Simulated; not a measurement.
# Scatterers in a linear Tc chain, part 4 of 7

Aim: how strongly do single defects scatter electrons in this chain?

DFT PBEsol, plane waves, PAW; relaxation of a chain's period (the session's first sound run).

So far, conductance of the junction (G₀): step 5 (transmission, spin none, defect CC set into the chain) 0.618.

## 7. Relaxing the junction, spin collinear, defect CN placed at the side, top site

This step: DFT PBEsol, plane waves, PAW; relaxation of a junction in a chain, ends held.

System of this step: linear Tc chain, CN placed at the side, top site. The cell holds 14 atoms: 12 Tc, 1 C and 1 N. Cell: a = 7.500 Å, b = 7.500 Å, c = 25.750 Å, α = 90.0°, β = 90.0°, γ = 90.0°. Regions: held atoms, 7 atoms (7 Tc); free atoms, 7 atoms (5 Tc, 1 C and 1 N). Vacuum lies along a and b. The structure's axis is c.

7 atoms at the defect are free to relax, while 7 stay where the perfect chain has them, so that the ends still repeat as a lead.

Contents of input.yaml:

```yaml
crystal:
  lattice:
    - [7.5, 0.0, 0.0]
    - [0.0, 7.5, 0.0]
    - [0.0, 0.0, 25.7504896595]
  atoms:
    - { symbol: Tc, position: [0.5, 0.5, 0.0] }
    - { symbol: Tc, position: [0.5, 0.5, 0.083333333] }
    - { symbol: Tc, position: [0.5, 0.5, 0.166666667] }
    - { symbol: Tc, position: [0.5, 0.5, 0.25] }
    - { symbol: Tc, position: [0.5, 0.5, 0.333333333] }
    - { symbol: Tc, position: [0.5, 0.5, 0.416666667] }
    - { symbol: Tc, position: [0.5, 0.5, 0.5] }
    - { symbol: Tc, position: [0.5, 0.5, 0.583333333] }
    - { symbol: Tc, position: [0.5, 0.5, 0.666666667] }
    - { symbol: Tc, position: [0.5, 0.5, 0.75] }
    - { symbol: Tc, position: [0.5, 0.5, 0.833333333] }
    - { symbol: Tc, position: [0.5, 0.5, 0.916666667] }
    - { symbol: C, position: [0.5, 0.788413333, 0.5] }
    - { symbol: "N", position: [0.5, 0.944413333, 0.5], spin: 0.3 }
magnetization:
  spin_polarized: true
kpoints:
  mp_grid: { grid: [1, 1, 3] }
scf:
  occupations: { method: fermi_dirac, width: 0.05 }
hamiltonian:
  xc: pbesol
relax:
  constraints: [{ sites: [0, 1, 2, 3, 9, 10, 11] }]
  f_tol: 0.03
  max_steps: 40
```

Command:

```sh
> dft run input.yaml --threads 4 --pin off --max-ram 8192MiB --backend cpu --events-out ev --progress --plain --runs-dir out
```

Numbers of over 12 decimals in the logs are rounded to 6 here.

Output:

```text
[...]
Crystal: 14 atoms, lattice volume = 1448.465 Å³
Basis set: ecut = 500 eV, 36813 PW (Γ), exchange–correlation on 120×120×384 points (8 copies of the dense FFT grid, shifted against one another)
Bands: 114, of which v1, the nominal top of the filled ones, is band 95 counted from 1 (94 counted from 0)
Symmetry: 4 space group operations
[...]
k-points: 2 of 3
[...]
Starting moments: Σ|m| = 0.3 μB on 1 of 14 sites
[...]
SCF iter   1: F=—  HF=-64626.800092 eV  |F-HF|=—  |Δ(HF+E_count)|=         —  Δρ=1.90e-2 (↑1.84e-2 ↓1.90e-2)  dr2=3.97e1  dr2_m=2.57e-2  M=0.040 μB ∫|m|=0.137 μB  β_m=0.30  ethr=3.10e-3  ⟨swp⟩=6.0  Hψ=1809  notcnv=0
[...]
SCF iter  44: F=-64620.333901 eV  HF=-64620.333903 eV  |F-HF|=2.22e-6  |Δ(HF+E_count)|=   3.10e-6  Δρ=9.62e-6 (↑8.44e-6 ↓9.62e-6)  dr2=3.09e-6  dr2_m=7.93e-7  M=1.972 μB ∫|m|=14.186 μB  ethr=8.73e-11  ⟨swp⟩=1.0  Hψ=1693  notcnv=0
at 16 of the mixer's solves, the last at iteration 34, it left a direction of its history that read negative out of its fit and stepped the other way along it
SCF 1 converged in 44 iterations: F = -64620.333901 eV  dr2 = 3.09e-6
[...]
relax step   1: F+E_penalty+E_count = -64620.33390088 eV  Δ(F+E_penalty+E_count) = +0.000e0 eV  max|allowed force component| = 2.666e0 eV/Å  Δτ_max = 0.0000 Å  (44 SCF iters, dr2 threshold 2.25e-5 eV, accepted)
[...]
Starting moments: Σ|m| = 0.3 μB on 1 of 14 sites; this step starts from the density that it was given
[...]
SCF iter  13: F=-64620.651880 eV  HF=-64620.651886 eV  |F-HF|=5.93e-6  |Δ(HF+E_count)|=   1.11e-5  Δρ=1.44e-5 (↑1.44e-5 ↓1.21e-5)  dr2=1.26e-5  dr2_m=6.88e-7  M=2.095 μB ∫|m|=14.129 μB  ethr=2.69e-8  ⟨swp⟩=2.0  Hψ=1262  notcnv=0
SCF 2 converged in 13 iterations: F = -64620.651880 eV  dr2 = 1.26e-5
[...]
relax step   2: F+E_penalty+E_count = -64620.65187980 eV  Δ(F+E_penalty+E_count) = -3.180e-1 eV  max|allowed force component| = 8.543e-1 eV/Å  Δτ_max = 0.1660 Å  (13 SCF iters, dr2 threshold 1.00e-4 eV, accepted)
SCF iter   1: F=—  HF=-64620.687362 eV  |F-HF|=—  |Δ(HF+E_count)|=         —  Δρ=2.49e-3 (↑2.49e-3 ↓2.26e-3)  dr2=1.22e-1  dr2_m=3.35e-2  M=2.140 μB ∫|m|=14.061 μB  β_m=0.30  ethr=2.09e-3  ⟨swp⟩=4.2  Hψ=942  notcnv=0
[...]
SCF iter  10: F=-64620.717946 eV  HF=-64620.717951 eV  |F-HF|=4.56e-6  |Δ(HF+E_count)|=   5.67e-8  Δρ=1.21e-5 (↑5.05e-6 ↓1.21e-5)  dr2=6.16e-6  dr2_m=5.09e-7  M=2.109 μB ∫|m|=13.995 μB  ethr=2.41e-8  ⟨swp⟩=2.0  Hψ=1249  notcnv=0
SCF 3 converged in 10 iterations: F = -64620.717946 eV  dr2 = 6.16e-6
relax step   3: F+E_penalty+E_count = -64620.71794615 eV  Δ(F+E_penalty+E_count) = -6.607e-2 eV  max|allowed force component| = 7.242e-1 eV/Å  Δτ_max = 0.0808 Å  (10 SCF iters, dr2 threshold 4.56e-5 eV, accepted)
[... from here on, the SCF cycles and remarks between the steps are left out ...]
relax step   4: F+E_penalty+E_count = -64620.98132249 eV  Δ(F+E_penalty+E_count) = -2.634e-1 eV  max|allowed force component| = 1.407e0 eV/Å  Δτ_max = 0.1619 Å  (10 SCF iters, dr2 threshold 5.39e-5 eV, accepted)
relax step   5: F+E_penalty+E_count = -64621.40449158 eV  Δ(F+E_penalty+E_count) = -4.232e-1 eV  max|allowed force component| = 1.224e0 eV/Å  Δτ_max = 0.1902 Å  (8 SCF iters, dr2 threshold 1.00e-4 eV, accepted)
relax step   6: F+E_penalty+E_count = -64621.72485386 eV  Δ(F+E_penalty+E_count) = -3.204e-1 eV  max|allowed force component| = 6.395e-1 eV/Å  Δτ_max = 0.1910 Å  (10 SCF iters, dr2 threshold 1.00e-4 eV, accepted)
relax step   7: F+E_penalty+E_count = -64621.90629515 eV  Δ(F+E_penalty+E_count) = -1.814e-1 eV  max|allowed force component| = 7.608e-1 eV/Å  Δτ_max = 0.1927 Å  (10 SCF iters, dr2 threshold 1.00e-4 eV, accepted)
relax step   8: F+E_penalty+E_count = -64622.17444011 eV  Δ(F+E_penalty+E_count) = -2.681e-1 eV  max|allowed force component| = 1.235e0 eV/Å  Δτ_max = 0.1927 Å  (12 SCF iters, dr2 threshold 1.00e-4 eV, accepted)
relax step   9: F+E_penalty+E_count = -64622.06687263 eV  Δ(F+E_penalty+E_count) = +1.076e-1 eV  max|allowed force component| = 3.019e0 eV/Å  Δτ_max = 0.1948 Å  (11 SCF iters, dr2 threshold 1.00e-4 eV, rejected (line search))
relax step  10: F+E_penalty+E_count = -64622.30371549 eV  Δ(F+E_penalty+E_count) = -1.293e-1 eV  max|allowed force component| = 6.154e-1 eV/Å  Δτ_max = 0.0948 Å  (24 SCF iters, accepted)
relax step  11: F+E_penalty+E_count = -64622.35543643 eV  Δ(F+E_penalty+E_count) = -5.172e-2 eV  max|allowed force component| = 3.215e-1 eV/Å  Δτ_max = 0.0980 Å  (14 SCF iters, dr2 threshold 9.40e-5 eV, accepted)
relax step  12: F+E_penalty+E_count = -64622.49158867 eV  Δ(F+E_penalty+E_count) = -1.362e-1 eV  max|allowed force component| = 4.002e-1 eV/Å  Δτ_max = 0.1493 Å  (16 SCF iters, dr2 threshold 2.57e-5 eV, accepted)
relax step  13: F+E_penalty+E_count = -64622.73802117 eV  Δ(F+E_penalty+E_count) = -2.464e-1 eV  max|allowed force component| = 6.215e-1 eV/Å  Δτ_max = 0.1948 Å  (10 SCF iters, dr2 threshold 4.37e-5 eV, accepted)
relax step  14: F+E_penalty+E_count = -64622.97275482 eV  Δ(F+E_penalty+E_count) = -2.347e-1 eV  max|allowed force component| = 6.367e-1 eV/Å  Δτ_max = 0.1987 Å  (8 SCF iters, dr2 threshold 1.00e-4 eV, accepted)
relax step  15: F+E_penalty+E_count = -64623.08331579 eV  Δ(F+E_penalty+E_count) = -1.106e-1 eV  max|allowed force component| = 5.846e-1 eV/Å  Δτ_max = 0.1949 Å  (8 SCF iters, dr2 threshold 1.00e-4 eV, accepted)
relax step  16: F+E_penalty+E_count = -64623.16690507 eV  Δ(F+E_penalty+E_count) = -8.359e-2 eV  max|allowed force component| = 2.521e-1 eV/Å  Δτ_max = 0.2000 Å  (8 SCF iters, dr2 threshold 1.00e-4 eV, accepted)
relax step  17: F+E_penalty+E_count = -64623.20719767 eV  Δ(F+E_penalty+E_count) = -4.029e-2 eV  max|allowed force component| = 1.719e-1 eV/Å  Δτ_max = 0.1972 Å  (11 SCF iters, dr2 threshold 1.18e-5 eV, accepted)
relax step  18: F+E_penalty+E_count = -64623.22609963 eV  Δ(F+E_penalty+E_count) = -1.890e-2 eV  max|allowed force component| = 3.540e-1 eV/Å  Δτ_max = 0.2000 Å  (11 SCF iters, dr2 threshold 5.49e-6 eV, accepted)
relax step  19: F+E_penalty+E_count = -64623.23646092 eV  Δ(F+E_penalty+E_count) = -1.036e-2 eV  max|allowed force component| = 7.992e-2 eV/Å  Δτ_max = 0.1211 Å  (9 SCF iters, dr2 threshold 5.82e-5 eV, accepted)
SCF iter   1: F=—  HF=-64623.238156 eV  |F-HF|=—  |Δ(HF+E_count)|=         —  Δρ=1.10e-3 (↑1.06e-3 ↓1.10e-3)  dr2=7.87e-2  dr2_m=1.11e-3  M=3.267 μB ∫|m|=11.613 μB  β_m=0.30  ethr=5.00e-4  ⟨swp⟩=3.5  Hψ=868  notcnv=0  defer=1
[...]
SCF iter  12: F=-64623.236604 eV  HF=-64623.236604 eV  |F-HF|=1.73e-8  |Δ(HF+E_count)|=   2.94e-9  Δρ=5.36e-7 (↑3.30e-7 ↓5.36e-7)  dr2=1.90e-8  dr2_m=8.71e-10  M=3.205 μB ∫|m|=11.639 μB  ethr=5.29e-11  ⟨swp⟩=2.0  Hψ=1507  notcnv=0
SCF 20 converged in 12 iterations: F = -64623.236604 eV  dr2 = 1.90e-8
relax step  20: F+E_penalty+E_count = -64623.23660422 eV  Δ(F+E_penalty+E_count) = -1.433e-4 eV  max|allowed force component| = 8.408e-3 eV/Å  Δτ_max = 0.0263 Å  (12 SCF iters, accepted)
NSCF: frozen V_eff on 2 k-points
the band table was solved once a step of the walk had ended and its energy, with any forces and stress, was formed, with the checks that follow a solve (1951 applications of the Hamiltonian). They found nothing against the state; the energy, forces and stress were not computed again (output.eigenvalues in the input reference)
an SCF from ferrimagnetic starting moments (2.00, 2.00, -2.00, 1.58, -2.00, 0.00, 2.00, 0.00, -2.00, -1.58, 2.00, -2.00, 0.00, 0.30 Bohr magnetons, atom by atom) was not made, so that it is not known whether that order lies lower: the deck asks for what bars it, or types moments that do (magnetization.spin_polarized, in the input reference, names some of the keys), or the run goes by scf.lower_state_search: light, the default, which as a rule tries one only behind a close that has lost an order of both signs, or on which an open d or half-filled 4f shell of a PAW file has lost a moment that was set nearer to Hund's than to what is left; [rest of the remark cut]
SCF converged after 12 iterations
Magnetization: 3.2049 μB (96.1025 up, 92.8975 down)
Absolute magnetization: 11.6489 μB (∫|ρ↑−ρ↓|, with the PAW one-centre terms)
[...]
Per-site moments (μB) at R_I (Å): [(0.966497, 0.885173), (-0.531343, 0.885173), (-0.306932, 0.885173), (1.384684, 0.885173), (-0.406713, 0.828155), (0.029666, 0.828155), (0.451926, 0.792067), (0.029666, 0.828155), (-0.406713, 0.828155), (1.384684, 0.885173), (-0.306932, 0.885173), (-0.531343, 0.885173), (-0.00724393, 0.497668), (0.011595, 0.497668)]
Free energy (F): -64623.236604 eV
[...]
Internal energy: -64623.066117 eV  (E = F + TS)
E sigma→0 (E₀):  -64623.151361 eV
Entropy (-TS):   -0.170487 eV (-12.178 meV/atom)
Fermi energy:    -1.218941 eV
[...]
--- Forces (eV/Å), atoms counted from 1 ---
  atom   1  Tc     0.00000000     0.00306612     0.00000000
  atom   2  Tc    -0.00000000     0.00664406    -0.11936632
  atom   3  Tc    -0.00000000    -0.04676640     2.23277431
  atom   4  Tc     0.00000000     0.03496404    -0.47727953
  atom   5  Tc     0.00000000     0.00112696     0.00015160
  atom   6  Tc     0.00000000     0.00477182    -0.00445444
  atom   7  Tc     0.00000000    -0.00840830     0.00000000
  atom   8  Tc     0.00000000     0.00477182     0.00445444
  atom   9  Tc     0.00000000     0.00112696    -0.00015160
  atom  10  Tc     0.00000000     0.03496404     0.47727953
  atom  11  Tc    -0.00000000    -0.04676640    -2.23277431
  atom  12  Tc     0.00000000     0.00664406     0.11936632
  atom  13  C      0.00000000     0.00168594     0.00000000
  atom  14  N      0.00000000     0.00191662     0.00000000
  max |Σ_I F_I| component: 2.59e-4 eV/Å
--- Band table (eV) ---
  k-point 0 ↑: bands = [... 91 lower, -1.5565, -1.3555, -1.3125, -1.3123, -1.2356, -1.0301, -0.9806, -0.9636, ... 15 higher]
  k-point 1 ↑: bands = [... 91 lower, -1.5569, -1.4236, -1.3791, -1.3170, -1.3118, -1.2919, -1.0064, -0.8221, ... 15 higher]
  k-point 0 ↓: bands = [... 91 lower, -1.3648, -1.1505, -1.1301, -0.9138, -0.8901, -0.7579, -0.6657, -0.5759, ... 15 higher]
  k-point 1 ↓: bands = [... 91 lower, -1.3659, -1.2804, -1.2226, -1.0595, -0.8864, -0.7602, -0.5960, -0.5896, ... 15 higher]
--- Relaxed structure (20 steps of the walk, 19 accepted, 0 SCFs on fresh bases) ---
  F+E_penalty+E_count = -64623.23660422 eV   max|allowed force component| = 8.408e-3 eV/Å
  atoms:
    - { symbol: Tc, position: [0.5, 0.5, 0.0] }
    - { symbol: Tc, position: [0.5, 0.5, 0.083333333] }
    - { symbol: Tc, position: [0.5, 0.5, 0.166666667] }
    - { symbol: Tc, position: [0.5, 0.5, 0.25] }
    - { symbol: Tc, position: [0.5, 0.415909, 0.355048] }
    - { symbol: Tc, position: [0.5, 0.588902, 0.414546] }
    - { symbol: Tc, position: [0.5, 0.445630, 0.5] }
    - { symbol: Tc, position: [0.5, 0.588902, 0.585454] }
    - { symbol: Tc, position: [0.5, 0.415909, 0.644952] }
    - { symbol: Tc, position: [0.5, 0.5, 0.75] }
    - { symbol: Tc, position: [0.5, 0.5, 0.833333] }
    - { symbol: Tc, position: [0.5, 0.5, 0.916667] }
    - { symbol: C, position: [0.5, 0.701651, 0.5] }
    - { symbol: N, position: [0.5, 0.862514, 0.5] }
```

Run time: 4.5 min. Hardware: 4 threads of AMD EPYC 9R45, shared host; peak memory 4 GiB.

Step by step:

```tsv
step	energy less that of the first step (eV)	largest force component (eV/Å)
1	0.0000	2.6658
2	-0.3180	0.8543
3	-0.3840	0.7242
4	-0.6474	1.4071
5	-1.0706	1.2244
6	-1.3910	0.6395
7	-1.5724	0.7608
8	-1.8405	1.2350
9	-1.7330	3.0190
10	-1.9698	0.6154
11	-2.0215	0.3215
12	-2.1577	0.4002
13	-2.4041	0.6215
14	-2.6389	0.6367
15	-2.7494	0.5846
16	-2.8330	0.2521
17	-2.8733	0.1719
18	-2.8922	0.3540
19	-2.9026	0.0799
20	-2.9027	0.0084
```

Relaxation step 9 was tried and not accepted.

Forces are held to the 4 operations that the run works with; a distortion that breaks them can't arise in this run.

The atoms that moved most (Å):

```tsv
atom	dx	dy	dz	length
Tc9	0.000	-0.631	-0.559	0.843
Tc5	0.000	-0.631	0.559	0.843
Tc8	0.000	0.667	0.055	0.669
Tc6	0.000	0.667	-0.055	0.669
C13	0.000	-0.651	0.000	0.651
N14	0.000	-0.614	0.000	0.614
Tc7	0.000	-0.408	0.000	0.408
```

Final coordinates:

```
Tc C N
1.0
     7.50000    0.00000    0.00000
     0.00000    7.50000    0.00000
     0.00000    0.00000   25.75049
Tc C N
12 1 1
Cartesian
  3.7500 3.7500 0.0000
  3.7500 3.7500 2.1459
  3.7500 3.7500 4.2917
  3.7500 3.7500 6.4376
  3.7500 3.1193 9.1427
  3.7500 4.4168 10.6748
  3.7500 3.3422 12.8752
  3.7500 4.4168 15.0757
  3.7500 3.1193 16.6078
  3.7500 3.7500 19.3129
  3.7500 3.7500 21.4587
  3.7500 3.7500 23.6046
  3.7500 5.2624 12.8752
  3.7500 6.4689 12.8752
```

Numbers from this step:

```yaml
energy_at_zero_smearing: -64623.1514 eV
total_moment: 3.205 μB
absolute_moment: 11.65 μB
```

Site moment by atom:

```tsv
atom	site moment (μB)
Tc1	0.97
Tc2	-0.53
Tc3	-0.31
Tc4	1.38
Tc5	-0.41
Tc6	0.03
Tc7	0.45
Tc8	0.03
Tc9	-0.41
Tc10	1.38
Tc11	-0.31
Tc12	-0.53
C13	-0.01
N14	0.01
```

The largest force component on a free atom ends at 0.008 eV/Å, under the limit of 0.03. C ends nearest to N at 1.21 Å, Tc at 1.92 Å, Tc at 2.36 Å and Tc at 2.36 Å. 4 atoms of the wire itself, hydrogen apart, moved by over 0.45 Å, up to 0.84 Å.

(Continued in part 5 of 7.)

[Logs are printed without paths, hosts, clocks, repeated set-up lines and the standing remarks that a program may print on its own settings, such as how far it seeks lower states.]

[Hosts, paths, dates, database ids (printed as entryN), source tags and the programs' standing remarks are cut or masked in the printed files.]
